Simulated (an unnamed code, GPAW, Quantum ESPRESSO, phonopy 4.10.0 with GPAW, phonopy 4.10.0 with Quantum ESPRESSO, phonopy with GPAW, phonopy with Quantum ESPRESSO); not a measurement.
**KCd (Pm-3m): converging finite-displacement phonons**

Which setting is enough for the force constants of KCd (Pm-3m)?

Method: DFT LDA, plane waves, GBRV ultrasoft pseudopotentials (first level), in Quantum ESPRESSO 7.5.

The structure was built from a prototype and need not be the compound's stable phase.

## (1) Set-up

Symmetry: Pm-3m, No. 221, cubic system. The conventional cell has a = 4.470 Å, b = 4.470 Å, c = 4.470 Å, α = 90.00°, β = 90.00°, γ = 90.00°. Nearest to Cd lie 8 K at 3.87 Å. K has 8 Cd at 3.87 Å nearest. Farther neighbours are not listed.

## (2) A probe with smearing

A cheap run with smearing and empty bands tells whether the crystal has a gap, which sets the smearing width and the k meshes later on.

This step: DFT PBEsol, scalar-relativistic, plane waves, PAW; PAW set soft_1 (unnamed code).

Contents of input.yaml:

```yaml
crystal:
  lattice:
    - [4.46975604, 0.0, 0.0]
    - [0.0, 4.46975604, 0.0]
    - [0.0, 0.0, 4.46975604]
  atoms:
    - { symbol: Cd, position: [0.0, 0.0, 0.0] }
    - { symbol: K, position: [0.5, 0.5, 0.5] }
kpoints:
  mp_grid: { grid: [4, 4, 4] }
hamiltonian:
  xc: pbesol
  pseudopotentials: { kind: paw, paw: { folder: soft_1 }, xc_functional: pbe }
scf:
  occupations: { method: gaussian, width: 0.1 }
output:
  forces: true
  stress: true
  eigenvalues: true
```

Command:

```console
dft run input.yaml --threads 4 --pin off --max-ram 9216MiB --backend cpu --events-out ev --progress --plain --runs-dir out
```

Numbers of over 12 decimals in the logs are rounded to 6 here.

The log of the run:

```text
Engine: dft, x86_64-unknown-linux-gnu
Pseudopotentials: kind: paw
Pseudopotential: Cd, paw, valence charge 20, recommended cutoff 420 eV (normal), soft_1/Cd.paw
Pseudopotential: K, paw, valence charge 9, recommended cutoff 420 eV (normal), soft_1/K.paw
Functional definition: PBEsol
  exchange = pbesol_x
  correlation = pbesol_c
Crystal: 2 atoms, lattice volume = 89.300 Å³
Basis set: ecut = 420 eV, 1743 PW (Γ), exchange–correlation on 60×60×60 points (8 copies of the dense FFT grid, shifted against one another)
Bands: 19, of which v1, the nominal top of the filled ones, is band 15 counted from 1 (14 counted from 0)
Symmetry: 48 space group operations
Space group: Pm-3m (ITA 221), of the structure as read, at distance tolerance 4.5e-5 Å
k-points: 10 of 64
Non-local potential: Cd, projectors of the file, l = 0: 3, l = 1: 2, l = 2: 2, l = 3: 1
Non-local potential: K, projectors of the file, l = 0: 3, l = 1: 2, l = 2: 2
[...]
E_ewald      = -2663.334077
  E_core_change = 0.449846  (= ΣΔE_core)
  E_smearing   = -0.008223  (= −TS)
  E_closure    = -0.000000  (closes the sum)
  Σ components = -9699.958081   (vs F -9699.958081, Δ=0.00e0)
--- Forces (eV/Å), atoms counted from 1 ---
  atom   1  Cd    -0.00000000     0.00000000     0.00000000
  atom   2  K      0.00000000    -0.00000000     0.00000000
  max |Σ_I F_I| component: 2.95e-29 eV/Å
--- Stress (GPa, compression-positive) ---
       -1.543135      -0.000000       0.000000
        0.000000      -1.543135       0.000000
        0.000000       0.000000      -1.543135
  P = ⅓ Tr σ = -1.5431 GPa (-15.431 kbar)
--- Band table (eV; the first three rows and the last of 10) ---
  k-point 0: bands = [... 11 lower, -4.0345, -4.0345, 0.0227, 7.7341, 7.7341, 7.8850, 7.8850, 7.8850]
  k-point 1: bands = [... 11 lower, -4.0426, -4.0332, 0.4708, 5.0596, 7.8545, 7.8545, 8.0148, 9.0880]
  k-point 2: bands = [... 11 lower, -4.0319, -4.0272, 1.2325, 3.3955, 7.8031, 7.8031, 8.4223, 10.5759]
  k-point 9: bands = [... 11 lower, -3.9877, -3.9877, 3.0412, 5.1073, 5.1073, 5.1073, 8.4805, 8.4805]
[key lines of the parts left out:]
SCF converged after 7 iterations
Free energy (F): -9699.958081 eV
Fermi energy:    4.841094 eV
```

The job ended after 0.24 s (4 threads of AMD EPYC 9B45 (Zen 5), shared host; peak memory 0.39 GiB; 0.59 s of CPU time).

Numbers from this step:

```yaml
pressure: -1.543 GPa
volume_per_atom: 44.65 Å³
gap_on_the_k_mesh: 0 eV
```

No gap opens on this mesh, so smearing is kept; the start stands at -1.5 GPa.

## (3) The level's own cell, Quantum ESPRESSO LDA

A level has its own equilibrium cell, which is sought here; levels that aren't relaxed below take the first one's cell. Plane waves with GBRV ultrasoft potentials: the basis doesn't move with the atoms and converges with the cutoff.

This step: DFT LDA, plane waves, GBRV ultrasoft pseudopotentials (Quantum ESPRESSO 7.5).

Contents of relax.py:

```python
import os
import numpy as np
from ase.io import read, write
from ase.calculators.espresso import Espresso, EspressoProfile
from ase.constraints import FixSymmetry
from ase.optimize import BFGS
from ase.filters import FrechetCellFilter

def calculator(label):
    return Espresso(profile=EspressoProfile(command='mpirun -n 4 pw.x -nk 4', pseudo_dir=os.path.abspath('pseudo')), directory=label,
                    pseudopotentials={'Cd': 'Cd.upf', 'K': 'K.upf'}, kpts=(10, 10, 10),
                    input_data=dict(ecutwfc=54.0, ecutrho=324.0, occupations='smearing', smearing='fd', degauss=0.00735, conv_thr=1e-10,
                                    mixing_beta=0.7, electron_maxstep=200, tprnfor=True, tstress=True))

atoms = read('POSCAR')
atoms.set_constraint(FixSymmetry(atoms, symprec=1e-3))
atoms.calc = calculator('relax')
opt = BFGS(FrechetCellFilter(atoms), trajectory='relax.traj')
if not opt.run(fmax=0.002, steps=80):
    raise RuntimeError('relaxation not converged')
print('cell', atoms.cell.cellpar().round(4), 'volume per atom', round(atoms.get_volume() / len(atoms), 4))
```

Contents of POSCAR:

```
Cd K 
 1.0000000000000000
     4.4697560400000000    0.0000000000000000    0.0000000000000000
     0.0000000000000000    4.4697560400000000    0.0000000000000000
     0.0000000000000000    0.0000000000000000    4.4697560400000000
 Cd  K  
   1   1
Direct
  0.0000000000000000  0.0000000000000000  0.0000000000000000
  0.5000000000000000  0.5000000000000000  0.5000000000000000
```

Command:

```console
python relax.py
```

The log of the run:

```text
[clock times left out]
Step          Energy          fmax
BFGS:    0    -2332.854184        0.686023
BFGS:    1    -2332.870781        0.666397
BFGS:    2    -2333.036893        0.019662
BFGS:    3    -2333.035088        0.009371
BFGS:    4    -2333.035727        0.000268
cell [ 4.0164  4.0164  4.0164 90.     90.     90.    ] volume per atom 32.3941
```

The steps of the relaxation:

| step | energy less that of the first step (eV) | volume (Å³) |
| --- | --- | --- |
| 1 | 0.0000 | 89.30 |
| 2 | -0.0166 | 88.00 |
| 3 | -0.1827 | 65.19 |
| 4 | -0.1809 | 64.60 |
| 5 | -0.1815 | 64.79 |

| conventional cell, symmetrised | before | after | change |
| --- | --- | --- | --- |
| a (Å) | 4.470 | 4.016 | -10.1 % |
| b (Å) | 4.470 | 4.016 | -10.1 % |
| c (Å) | 4.470 | 4.016 | -10.1 % |
| volume (Å³/atom) | 44.65 | 32.39 | -27.4 % |

The relaxed structure:

```
CELL_PARAMETERS angstrom
4.01635 0.00000 0.00000
0.00000 4.01635 0.00000
0.00000 0.00000 4.01635
ATOMIC_POSITIONS crystal
Cd 0.00000 0.00000 0.00000
K 0.50000 0.50000 0.50000
```

Numbers from this step:

```yaml
volume_per_atom: 32.39 Å³
```

The cutoff is raised for this step, since the stress converges more slowly than the forces and a low one would shrink the cell.

## (4) Forces on displaced atoms, Quantum ESPRESSO LDA (own cell)

At the zone centre all cells move alike, so single atoms of the unit cell are moved, by 0.02 Å along the few directions that symmetry leaves unlike. A plane-wave run of another program serves as the yardstick of the series.

Contents of forces.py:

```python
import os
import numpy as np
from ase.io import read, write
from ase.calculators.espresso import Espresso, EspressoProfile
from glob import glob

def calculator(label):
    return Espresso(profile=EspressoProfile(command='mpirun -n 4 pw.x -nk 4', pseudo_dir=os.path.abspath('pseudo')), directory=label,
                    pseudopotentials={'Cd': 'Cd.upf', 'K': 'K.upf'}, kpts=(10, 10, 10),
                    input_data=dict(ecutwfc=40.0, ecutrho=240.0, occupations='smearing', smearing='fd', degauss=0.00735, conv_thr=1e-10,
                                    mixing_beta=0.7, electron_maxstep=200, tprnfor=True, tstress=False))

forces = []
for name in sorted(glob('POSCAR-*')):
    atoms = read(name, format='vasp')
    atoms.calc = calculator(name.replace('POSCAR', 'disp'))
    forces.append(atoms.get_forces())
    print(name, 'energy', round(atoms.get_potential_energy(), 6), 'eV  largest force', round(float(abs(forces[-1]).max()), 5), 'eV/A', flush=True)
np.save('forces.npy', np.array(forces))
```

Contents of POSCAR:

```
Cd K 
 1.0000000000000000
     4.0163548999999987    0.0000000000000000    0.0000000000000000
     0.0000000000000000    4.0163548999999987    0.0000000000000000
     0.0000000000000000    0.0000000000000000    4.0163548999999987
 Cd  K  
   1   1
Direct
  0.0000000000000000  0.0000000000000000  0.0000000000000000
  0.5000000000000000  0.5000000000000000  0.5000000000000000
```

Contents of displace.py:

```python
import phonopy
from phonopy.interface.calculator import read_crystal_structure, write_supercells_with_displacements

cell, info = read_crystal_structure('POSCAR', interface_mode='vasp')
ph = phonopy.Phonopy(cell, supercell_matrix=[1, 1, 1], primitive_matrix='P')
ph.generate_displacements(distance=0.02)
write_supercells_with_displacements('vasp', ph.supercell, ph.supercells_with_displacements)
ph.save('phonopy_disp.yaml')
print(len(ph.supercells_with_displacements), 'displaced supercells of', len(ph.supercell), 'atoms')
```

Command:

```console
python displace.py
python forces.py
```

The log of the run:

```text
POSCAR-001 energy -2332.97285 eV  largest force 0.02775 eV/A
POSCAR-002 energy -2332.972845 eV  largest force 0.02771 eV/A
```

The largest force component is 0.028 eV/Å. The forces are taken at 40 Ry, well under the cutoff of the relaxation, so they carry a larger basis error.

## (5) From forces to phonons, Quantum ESPRESSO LDA (own cell)

Forces over shifts give the constants, symmetry fills in the rest, and the drift of the forces is removed so that the acoustic modes vanish at Γ.

Contents of phonons.py:

```python
import numpy as np
import phonopy

ph = phonopy.load('phonopy_disp.yaml', produce_fc=False, is_nac=False)
f = np.load('forces.npy')
ph.forces = f - f.mean(axis=1, keepdims=True)
ph.produce_force_constants()
ph.symmetrize_force_constants()
ph.run_qpoints([[0, 0, 0]])
print('THz', np.round(ph.qpoints.frequencies[0], 3))
ph.set_irreps([0, 0, 0], degeneracy_tolerance=0.05)
ph.show_irreps()
```

Command:

```console
python phonons.py
```

The log of the run:

```text
THz [0.    0.    0.    3.418 3.418 3.418]

-------------------------------
  Irreducible representations
-------------------------------
q-point: [0. 0. 0.]
Point group: m-3m
Point group at q-point: m-3m

Original rotation matrices:

     1         2         3         4         5         6
 --------  --------  --------  --------  --------  --------
  1  0  0  -1  0  0   0 -1  0   0  1  0  -1  0  0   1  0  0
  0  1  0   0 -1  0   1  0  0  -1  0  0   0 -1  0   0  1  0
  0  0  1   0  0 -1   0  0  1   0  0 -1   0  0  1   0  0 -1

     7         8         9        10        11        12
 --------  --------  --------  --------  --------  --------
  0  1  0   0 -1  0   1  0  0  -1  0  0   0 -1  0   0  1  0
 -1  0  0   1  0  0   0 -1  0   0  1  0  -1  0  0   1  0  0
  0  0  1   0  0 -1   0  0 -1   0  0  1   0  0 -1   0  0  1

    13        14        15        16        17        18
 --------  --------  --------  --------  --------  --------
 -1  0  0   1  0  0   0  1  0   0 -1  0   0  0  1   0  0 -1
  0  1  0   0 -1  0   1  0  0  -1  0  0   1  0  0  -1  0  0
  0  0 -1   0  0  1   0  0 -1   0  0  1   0  1  0   0 -1  0

    19        20        21        22        23        24
 --------  --------  --------  --------  --------  --------
  0  0  1   0  0 -1   0  0  1   0  0 -1   0  0  1   0  0 -1
  0 -1  0   0  1  0  -1  0  0   1  0  0   0  1  0   0 -1  0
  1  0  0  -1  0  0   0 -1  0   0  1  0  -1  0  0   1  0  0

    25        26        27        28        29        30
 --------  --------  --------  --------  --------  --------
  0  0 -1   0  0  1   0  0 -1   0  0  1   0  0 -1   0  0  1
  1  0  0  -1  0  0   0 -1  0   0  1  0  -1  0  0   1  0  0
  0 -1  0   0  1  0  -1  0  0   1  0  0   0  1  0   0 -1  0

    31        32        33        34        35        36
 --------  --------  --------  --------  --------  --------
  0  0 -1   0  0  1   0  1  0   0 -1  0   1  0  0  -1  0  0
[...]
37        38        39        40        41        42
 --------  --------  --------  --------  --------  --------
[...]
43        44        45        46        47        48
 --------  --------  --------  --------  --------  --------
[...]
Transformation matrix:

 1.000  0.000  0.000
 0.000  1.000  0.000
 0.000  0.000  1.000

Rotation matrices after transformation matrix:

     E         i        C4        S4       C4^2       sgh
 --------  --------  --------  --------  --------  --------
[...]
C4        S4       C4^2       sgh       C2        sgd
 --------  --------  --------  --------  --------  --------
[...]
C4^2       sgh       C2        sgd       C3        S6
 --------  --------  --------  --------  --------  --------
[...]
C2        sgd       C3        S6        C4        S4
 --------  --------  --------  --------  --------  --------
[...]
C3        S6        C2        sgd       C3        S6
 --------  --------  --------  --------  --------  --------
[...]
C4        S4        C3        S6        C4        S4
 --------  --------  --------  --------  --------  --------
[...]
0  1  0   0 -1  0   0  0  1   0  0 -1   0  0  1   0  0 -1
  1  0  0  -1  0  0   1  0  0  -1  0  0   0 -1  0   0  1  0

    C3        S6        C2        sgd       C3        S6
 --------  --------  --------  --------  --------  --------
  0 -1  0   0  1  0  -1  0  0   1  0  0   0 -1  0   0  1  0
  0  0  1   0  0 -1   0  0  1   0  0 -1   0  0 -1   0  0  1
 -1  0  0   1  0  0   0  1  0   0 -1  0   1  0  0  -1  0  0

    C2        sgd       C3        S6        C4        S4
 --------  --------  --------  --------  --------  --------
 -1  0  0   1  0  0   0  1  0   0 -1  0   1  0  0  -1  0  0
  0  0 -1   0  0  1   0  0 -1   0  0  1   0  0 -1   0  0  1
  0 -1  0   0  1  0  -1  0  0   1  0  0   0  1  0   0 -1  0

Character table:

  1 (   0.000): T1u
    ( 3,   0.0) ( 3, 180.0) ( 1,   0.0) ( 1, 180.0) ( 1, 180.0) ( 1,   0.0)
    ( 1,   0.0) ( 1, 180.0) ( 1, 180.0) ( 1,   0.0) ( 1, 180.0) ( 1,   0.0)
    ( 1, 180.0) ( 1,   0.0) ( 1, 180.0) ( 1,   0.0) ( 0,   0.0) ( 0,   0.0)
    ( 1, 180.0) ( 1,   0.0) ( 0,   0.0) ( 0,   0.0) ( 1,   0.0) ( 1, 180.0)
    ( 0,   0.0) ( 0,   0.0) ( 1, 180.0) ( 1,   0.0) ( 0,   0.0) ( 0,   0.0)
    ( 1,   0.0) ( 1, 180.0) ( 0,   0.0) ( 0,   0.0) ( 1,   0.0) ( 1, 180.0)
    ( 0,   0.0) ( 0,   0.0) ( 1, 180.0) ( 1,   0.0) ( 0,   0.0) ( 0,   0.0)
    ( 1, 180.0) ( 1,   0.0) ( 0,   0.0) ( 0,   0.0) ( 1,   0.0) ( 1, 180.0)

  4 (   3.418): T1u
    ( 3,   0.0) ( 3, 180.0) ( 1,   0.0) ( 1, 180.0) ( 1, 180.0) ( 1,   0.0)
    ( 1,   0.0) ( 1, 180.0) ( 1, 180.0) ( 1,   0.0) ( 1, 180.0) ( 1,   0.0)
    ( 1, 180.0) ( 1,   0.0) ( 1, 180.0) ( 1,   0.0) ( 0,   0.0) ( 0,   0.0)
    ( 1, 180.0) ( 1,   0.0) ( 0,   0.0) ( 0,   0.0) ( 1,   0.0) ( 1, 180.0)
    ( 0,   0.0) ( 0,   0.0) ( 1, 180.0) ( 1,   0.0) ( 0,   0.0) ( 0,   0.0)
    ( 1,   0.0) ( 1, 180.0) ( 0,   0.0) ( 0,   0.0) ( 1,   0.0) ( 1, 180.0)
    ( 0,   0.0) ( 0,   0.0) ( 1, 180.0) ( 1,   0.0) ( 0,   0.0) ( 0,   0.0)
    ( 1, 180.0) ( 1,   0.0) ( 0,   0.0) ( 0,   0.0) ( 1,   0.0) ( 1, 180.0)
```

Worked out from the results:

```
highest optical zone-centre mode (no LO-TO term) : 114.0 cm⁻¹
lowest optical zone-centre mode                  : 114.0 cm⁻¹
```

No LO-TO term; unit eigenvectors of the mass-weighted matrix. The modes at Γ (shares of kinetic energy by element, %):

| mode | frequency (cm⁻¹) | symmetry | Cd % | K % |
| --- | --- | --- | --- | --- |
| 1 | 0.0 | T1u | 74 | 26 |
| 2 | 0.0 | T1u | 74 | 26 |
| 3 | 0.0 | T1u | 74 | 26 |
| 4 | 114.0 | T1u | 26 | 74 |
| 5 | 114.0 | T1u | 26 | 74 |
| 6 | 114.0 | T1u | 26 | 74 |

Displacements in mode 6 (114.0 cm⁻¹), the largest set to 1:
```
Cd1  0.00  0.00 -0.35
K2   0.00  0.00  1.00
```

The lowest optical mode at Γ lies at 114 cm⁻¹.

## (6) Displaced cells, k mesh 13×13×13

Forces are sums over the zone, so the k mesh is scanned at a fixed cell. Plane waves don't move with the atoms and converge with the cutoff; the PAW setups add fixed atomic parts.

This step: DFT LDA, scalar-relativistic, plane waves, GPAW PAW setups (GPAW 26.7.0).

Contents of forces.py:

```python
import os
import numpy as np
from ase.io import read, write
from gpaw import GPAW, PW, FermiDirac
from glob import glob
from ase.parallel import parprint, world

def calculator(label):
    return GPAW(mode=PW(500), xc='LDA', kpts={'size': (13, 13, 13), 'gamma': True}, occupations=FermiDirac(0.1),
                convergence={'forces': 1e-4, 'density': 1e-7}, maxiter=200, txt=label + '.txt')

forces = []
for name in sorted(glob('POSCAR-*')):
    atoms = read(name, format='vasp')
    atoms.calc = calculator(name.replace('POSCAR', 'disp'))
    forces.append(atoms.get_forces())
    parprint(name, 'energy', round(atoms.get_potential_energy(), 6), 'eV  largest force', round(float(abs(forces[-1]).max()), 5), 'eV/A', flush=True)
if world.rank == 0:
    np.save('forces.npy', np.array(forces))
```

POSCAR is that of step 4.

displace.py is that of step 4.

Command:

```console
python displace.py
mpirun -n 4 gpaw python forces.py
```

The log of the run:

```text
POSCAR-001 energy -2.878028 eV  largest force 0.02754 eV/A
POSCAR-002 energy -2.878028 eV  largest force 0.02754 eV/A
```

The largest force component is 0.028 eV/Å.

## (7) From forces to phonons, k mesh 13×13×13

phonons.py is that of step 5.

Command:

```console
python phonons.py
```

The log of the run:

```text
THz [0.    0.    0.    3.405 3.405 3.405]

-------------------------------
  Irreducible representations
-------------------------------
q-point: [0. 0. 0.]
Point group: m-3m
Point group at q-point: m-3m

Original rotation matrices:

     1         2         3         4         5         6
 --------  --------  --------  --------  --------  --------
  1  0  0  -1  0  0   0 -1  0   0  1  0  -1  0  0   1  0  0
  0  1  0   0 -1  0   1  0  0  -1  0  0   0 -1  0   0  1  0
  0  0  1   0  0 -1   0  0  1   0  0 -1   0  0  1   0  0 -1

     7         8         9        10        11        12
 --------  --------  --------  --------  --------  --------
[...]
13        14        15        16        17        18
 --------  --------  --------  --------  --------  --------
[...]
37        38        39        40        41        42
[...]
43        44        45        46        47        48
[...]
Transformation matrix:

 1.000  0.000  0.000
 0.000  1.000  0.000
 0.000  0.000  1.000

Rotation matrices after transformation matrix:

[...]
C4        S4       C4^2       sgh       C2        sgd
[...]
C4^2       sgh       C2        sgd       C3        S6
[...]
C2        sgd       C3        S6        C4        S4
[...]
C3        S6        C2        sgd       C3        S6
[...]
C4        S4        C3        S6        C4        S4
[...]
C3        S6        C2        sgd       C3        S6
 --------  --------  --------  --------  --------  --------
[...]
C2        sgd       C3        S6        C4        S4
 --------  --------  --------  --------  --------  --------
[...]
0  0 -1   0  0  1   0  0 -1   0  0  1   0  0 -1   0  0  1
  0 -1  0   0  1  0  -1  0  0   1  0  0   0  1  0   0 -1  0

Character table:

  1 (  -0.000): T1u
    ( 3,   0.0) ( 3, 180.0) ( 1,   0.0) ( 1, 180.0) ( 1, 180.0) ( 1,   0.0)
    ( 1,   0.0) ( 1, 180.0) ( 1, 180.0) ( 1,   0.0) ( 1, 180.0) ( 1,   0.0)
    ( 1, 180.0) ( 1,   0.0) ( 1, 180.0) ( 1,   0.0) ( 0,   0.0) ( 0,   0.0)
[...]
4 (   3.405): T1u
[...]
( 0,   0.0) ( 0,   0.0) ( 1, 180.0) ( 1,   0.0) ( 0,   0.0) ( 0,   0.0)
    ( 1, 180.0) ( 1,   0.0) ( 0,   0.0) ( 0,   0.0) ( 1,   0.0) ( 1, 180.0)
```

The highest optical mode goes from 114.0 cm⁻¹ in the first run to 113.6 cm⁻¹ in the same cell.

## (8) Side by side: Quantum ESPRESSO LDA GBRV ultrasoft 40 (own cell) and GPAW LDA 500, k 13x13x13

Modes are matched by rank at each shared wavevector, so modes of unlike symmetry can be paired where their order differs.

Numbers from this step:

```
root-mean-square difference : 0.43 cm⁻¹
largest difference          : 0.43 cm⁻¹
```

Mode numbers are those of the first run; the acoustic modes at Γ are left out. Frequencies side by side, by row:

| q (reciprocal lattice) | mode | Quantum ESPRESSO LDA GBRV ultrasoft 40 (own cell) (cm⁻¹) | GPAW LDA 500, k 13x13x13 (cm⁻¹) |
| --- | --- | --- | --- |
| 0 0 0 | 4 | 114 | 113.6 |
| 0 0 0 | 5 | 114 | 113.6 |
| 0 0 0 | 6 | 114 | 113.6 |

The largest difference on the solved modes is 0.43 cm⁻¹, 0.38 % of the first level's highest frequency.

## (9) Displaced cells, k mesh 3×3×3

forces.py, as its differences from that of step 6:

```diff
@@ -8,3 +8,3 @@
 def calculator(label):
-    return GPAW(mode=PW(500), xc='LDA', kpts={'size': (13, 13, 13), 'gamma': True}, occupations=FermiDirac(0.1),
+    return GPAW(mode=PW(500), xc='LDA', kpts={'size': (3, 3, 3), 'gamma': True}, occupations=FermiDirac(0.1),
                 convergence={'forces': 1e-4, 'density': 1e-7}, maxiter=200, txt=label + '.txt')
```

POSCAR is that of step 6.

displace.py is that of step 6.

Command:

```console
python displace.py
mpirun -n 4 gpaw python forces.py
```

The log of the run:

```text
POSCAR-001 energy -2.555467 eV  largest force 0.02664 eV/A
POSCAR-002 energy -2.555467 eV  largest force 0.02664 eV/A
```

The largest force component is 0.027 eV/Å.

(Continued in part 2 of 2.)

[Host names and launcher messages were left out of these logs when they were recorded.]

[Logs are printed without paths, hosts, clocks, repeated set-up lines and the standing remarks that a program may print on its own settings, such as how far it seeks lower states.]

[Hosts, paths, dates, database ids (printed as entryN), source tags and the programs' standing remarks are cut or masked in the printed files.]
